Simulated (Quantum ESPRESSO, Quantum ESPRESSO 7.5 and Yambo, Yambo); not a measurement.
**Quasiparticle gap of HfS2 (1T monolayer) in Yambo**

Wanted: ground state, empty states, screening and self-energy for HfS2 (1T monolayer).

Program: Quantum ESPRESSO 7.5 and Yambo 5.3.0. Level of theory: PBE and many-body steps on it, plane waves. Results are calculated unless marked as measured.

Report form: the programs' logs are mostly left out.

**1. Set-up**

The cell holds 3 atoms: 1 Hf and 2 S. Its edges and angles: a = 3.650 Å, b = 3.650 Å, c = 16.000 Å, α = 90.0°, β = 90.0°, γ = 120.0°. Vacuum lies along c.

The structure was relaxed with PBE. The runs that relaxed it are not among those shown. Spin-orbit coupling is left out unless a step names it.

**2. Ground state**

This step: Quantum ESPRESSO 7.5; DFT, PBE, plane waves, norm-conserving pseudopotentials.

The ground-state density comes first.

pw.in reads:

```
&control
  calculation = 'scf'
  prefix = 'x'
  outdir = 'o'
  pseudo_dir = 'pseudo'
/
&system
  ibrav = 0
  nat = 3
  ntyp = 2
  ecutwfc = 50.0
  nbnd = 17
  force_symmorphic = .true.
/
&electrons
  conv_thr = 1e-10
  electron_maxstep = 80
  mixing_beta = 0.5
/
ATOMIC_SPECIES
  Hf 178.49 Hf.upf
  S 32.06 S.upf
CELL_PARAMETERS angstrom
  3.6503442971 -0.0000000003 0.0000000000
  -1.8251721483 3.1612908940 0.0000000000
  0.0000000000 0.0000000000 16.0000000000
ATOMIC_POSITIONS crystal
  Hf 0.0000000000 0.0000000000 0.5000000000
  S 0.3333333333 0.6666666667 0.5903232058
  S 0.6666666667 0.3333333333 0.4096767942
K_POINTS automatic
  9 9 1 0 0 0
```

Run with:

```
OMP_NUM_THREADS=1 mpirun -n 4 pw.x -nk 4 -in pw.in > pw.out
```

It took 8.7 s on 4 MPI ranks of Arm Neoverse V1, shared host; peak memory 0.36 GiB; 34 s of CPU time.

Numbers from this step:

| Item | Value |
| --- | --- |
| total energy | -2140.4697 eV |
| gap | 1.352 eV |
| k of the valence top | 0, 0, 0 |
| k of the conduction bottom | 0, 0.4444, 0 |
| least direct gap | 2.101 eV |

The gap is indirect, with the least direct gap 0.75 eV higher.

**3. Bands along the symmetry lines**

The cheap functional maps the bands first; the places of the edges decide which points the dearer methods must see.

pw.in reads:

```
&control
  calculation = 'bands'
  prefix = 'x'
  outdir = 'o'
  pseudo_dir = 'pseudo'
/
&system
  ibrav = 0
  nat = 3
  ntyp = 2
  ecutwfc = 50.0
  nbnd = 18
  force_symmorphic = .true.
/
&electrons
  conv_thr = 1e-9
  electron_maxstep = 80
  diago_full_acc = .true.
  diago_thr_init = 5e-6
/
ATOMIC_SPECIES
  Hf 178.49 Hf.upf
  S 32.06 S.upf
CELL_PARAMETERS angstrom
  3.6503442971 -0.0000000003 0.0000000000
  -1.8251721483 3.1612908940 0.0000000000
  0.0000000000 0.0000000000 16.0000000000
ATOMIC_POSITIONS crystal
  Hf 0.0000000000 0.0000000000 0.5000000000
  S 0.3333333333 0.6666666667 0.5903232058
  S 0.6666666667 0.3333333333 0.4096767942
K_POINTS crystal
  25
  0.00000000 0.00000000 0.00000000 1
  0.06250000 0.00000000 0.00000000 1
  0.12500000 0.00000000 0.00000000 1
  0.18750000 0.00000000 0.00000000 1
  0.25000000 0.00000000 0.00000000 1
  0.31250000 0.00000000 0.00000000 1
  0.37500000 0.00000000 0.00000000 1
  0.43750000 0.00000000 0.00000000 1
  0.50000000 0.00000000 0.00000000 1
  0.47916667 0.04166667 0.00000000 1
  0.45833333 0.08333333 0.00000000 1
  0.43750000 0.12500000 0.00000000 1
  0.41666666 0.16666666 0.00000000 1
  0.39583333 0.20833333 0.00000000 1
  0.37500000 0.25000000 0.00000000 1
  0.35416666 0.29166666 0.00000000 1
  0.33333333 0.33333333 0.00000000 1
  0.29166666 0.29166666 0.00000000 1
  0.25000000 0.25000000 0.00000000 1
  0.20833333 0.20833333 0.00000000 1
  0.16666666 0.16666666 0.00000000 1
  0.12500000 0.12500000 0.00000000 1
  0.08333333 0.08333333 0.00000000 1
  0.04166667 0.04166667 0.00000000 1
  0.00000000 0.00000000 0.00000000 1
```

The job ended after 6.9 s (4 MPI ranks; peak memory 0.3 GiB; 27 s of CPU time).

This step gave:

```
gap                        : 1.333 eV
k of the valence top       : 0, 0, 0
k of the conduction bottom : 0.5, 0, 0
least direct gap           : 2.101 eV
```

The gap is 1.333 eV, −0.019 eV from the run before at this level.

Electronic bands along the path, in eV, zero at the top of the highest filled band:

```csv
point,band 9,band 10,band 11,band 12,band 13,band 14,band 15,band 16
Γ,-2.59,-0.83,0.00,0.00,2.10,2.10,2.85,5.32
halfway,-2.34,-2.33,-0.88,-0.49,1.72,3.35,3.71,5.05
M,-2.36,-2.21,-1.24,-1.04,1.33,4.12,4.16,6.24
halfway,-2.34,-2.17,-1.84,-1.32,2.15,3.86,3.95,5.64
K,-3.35,-1.80,-1.80,-1.73,2.81,3.65,3.65,5.93
halfway,-2.65,-2.08,-1.52,-0.53,2.45,2.70,4.13,5.04
Γ,-2.59,-0.83,0.00,0.00,2.10,2.10,2.85,5.32
```

**4. Empty states on the mesh, 6×6×1 mesh, 98 bands**

The sums over transitions need many empty states on a uniform mesh; this step solves for them.

pw.in reads:

```
&control
  calculation = 'nscf'
  prefix = 'x'
  outdir = 'o'
  pseudo_dir = 'pseudo'
/
&system
  ibrav = 0
  nat = 3
  ntyp = 2
  ecutwfc = 50.0
  nbnd = 98
  force_symmorphic = .true.
/
&electrons
  conv_thr = 1e-9
  electron_maxstep = 80
  diago_full_acc = .true.
  diago_thr_init = 5e-6
/
ATOMIC_SPECIES
  Hf 178.49 Hf.upf
  S 32.06 S.upf
CELL_PARAMETERS angstrom
  3.6503442971 -0.0000000003 0.0000000000
  -1.8251721483 3.1612908940 0.0000000000
  0.0000000000 0.0000000000 16.0000000000
ATOMIC_POSITIONS crystal
  Hf 0.0000000000 0.0000000000 0.5000000000
  S 0.3333333333 0.6666666667 0.5903232058
  S 0.6666666667 0.3333333333 0.4096767942
K_POINTS automatic
  6 6 1 0 0 0
```

Run time: 15 s. Hardware: 4 MPI ranks; peak memory 0.5 GiB.

This step gave:

| Item | Value |
| --- | --- |
| gap | 1.333 eV |
| k of the valence top | 0, 0, 0 |
| k of the conduction bottom | 0, -0.5, 0 |
| least direct gap | 2.101 eV |
| k points computed | 7 |
| lowest point of the top converged band, above the valence top | 33.53 eV |

On this mesh the gap is 1.333 eV.

**5. Conversion and set-up**

This step: Yambo 5.3.0; conversion and set-up on PBE, plane waves, norm-conserving pseudopotentials.

The states are converted to the many-body program's format and the q mesh is built.

Run with:

```
(cd o/x.save; p2y > p2y.log; mv SAVE ../..); yambo > setup.log
```

**6. Screening and self-energy, 6×6×1 mesh, 98 bands, screening to 108.8 eV**

G0W0 replaces the xc potential by the self-energy, built once from these orbitals. Only a window of levels is corrected, while the sums run over the empty bands that the input names.

This step: G0W0 on PBE, plane waves, norm-conserving pseudopotentials.

gw1.in reads:

```
HF_and_locXC
gw0
dyson
ppa
em1d
rim_cut
rim_w
RandQpts= 3000000
RandGvec= 100 RL
CUTGeo= "slab z"
RandGvecW= 9 RL
EXXRLvcs= 50 Ry
VXCRLvcs= 200 Ry
Chimod= "HARTREE"
% BndsRnXp
 1 | 98 |
%
NGsBlkXp= 8 Ry
% LongDrXp
 1 | 1 | 0 |
%
% GbndRnge
 1 | 98 |
%
DysSolver= "n"
ExtendOut
PPAPntXp= 27.21138 eV
% QPkrange
 1 | 7 | 5 | 17 |
%
```

Run with:

```
OMP_NUM_THREADS=1 mpirun -n 4 yambo -F gw1.in -J gw1 -C gw1 > gw1.log
```

This step gave:

| Item | Value |
| --- | --- |
| G0W0 gap on the mesh | 2.979 eV |
| starting gap on the mesh | 1.333 eV |
| k of the valence top | 0, 0, 0 |
| k of the conduction bottom | 0, -0.5, 0 |
| least direct G0W0 gap on the computed points | 4.005 eV |
| Z at the valence top | 0.7591 |
| Z at the conduction bottom | 0.7744 |

The gap on the mesh goes from 1.33 eV to 2.98 eV, a correction of +1.65 eV.

Limits: finite bands, cutoff and mesh; no spin-orbit coupling. v1 is the top filled band, c1 the lowest empty one. Levels before and after the correction, in eV, zero at the valence-band top of each column:

```csv
,conduction bottom,valence top
Kohn-Sham,1.33,0.00
G0W0,2.98,0.00
```

```csv
,level,energy (eV)
Kohn-Sham,Γ v3,-0.828
Kohn-Sham,Γ v2-v1,0.000
Kohn-Sham,Γ c1-c2,2.101
Kohn-Sham,Γ c3,2.847
Kohn-Sham,(0 -0.5 0) v3,-2.213
Kohn-Sham,(0 -0.5 0) v2,-1.238
Kohn-Sham,(0 -0.5 0) v1,-1.045
Kohn-Sham,(0 -0.5 0) c1,1.333
Kohn-Sham,(0 -0.5 0) c2,4.116
Kohn-Sham,(0 -0.5 0) c3,4.161
G0W0,Γ v3,-1.026
G0W0,Γ v2-v1,0.000
G0W0,Γ c1-c2,4.005
G0W0,Γ c3,4.678
G0W0,(0 -0.5 0) v3,-2.292
G0W0,(0 -0.5 0) v2,-1.430
G0W0,(0 -0.5 0) v1,-1.164
G0W0,(0 -0.5 0) c1,2.979
G0W0,(0 -0.5 0) c2,6.340
G0W0,(0 -0.5 0) c3,6.258
```

**7. Where the time went**

Times are wall times on the hardware named with each run, good to a factor of about two.

```csv
step,time,memory (GiB)
ground state,8.7 s,0.36
bands along the symmetry lines,6.9 s,0.3
empty states on the mesh,15 s,0.5
```

**8. Outcome**

| Quantity | Value |
| --- | --- |
| PBE gap | 1.33 eV, indirect |
| G0W0 gap on the mesh | 2.98 eV |
| GW settings | 6×6×1 mesh, 98 bands, screening to 108.8 eV, Godby-Needs plasmon pole |
| known limits | not at the basis limit; no spin-orbit coupling |

What this shows: G0W0 moves the gap on the mesh from 1.33 eV to 2.98 eV (+1.65 eV), with Z of 0.76 and 0.77 at the edges. The dearest step here is «screening and self-energy». Bands and cutoff are finite, so the gap is not at the basis limit. The miss can reach some tenths of an eV and take either sign; the mesh is an error of its own. The many-body steps are scalar-relativistic: spin-orbit coupling is not in them.

[Paths, hosts, dates, memory and timing lines, banners, echoed tables and standing remarks are left out of the program output.]

[Logs are printed without paths, hosts, clocks, repeated set-up lines and the standing remarks that a program may print on its own settings, such as how far it seeks lower states.]

[Runs of the session that timed out or met a known fault of the program may be left out.]

[Hosts, paths, dates, database ids (printed as entryN), source tags and the programs' standing remarks are cut or masked in the printed files.]
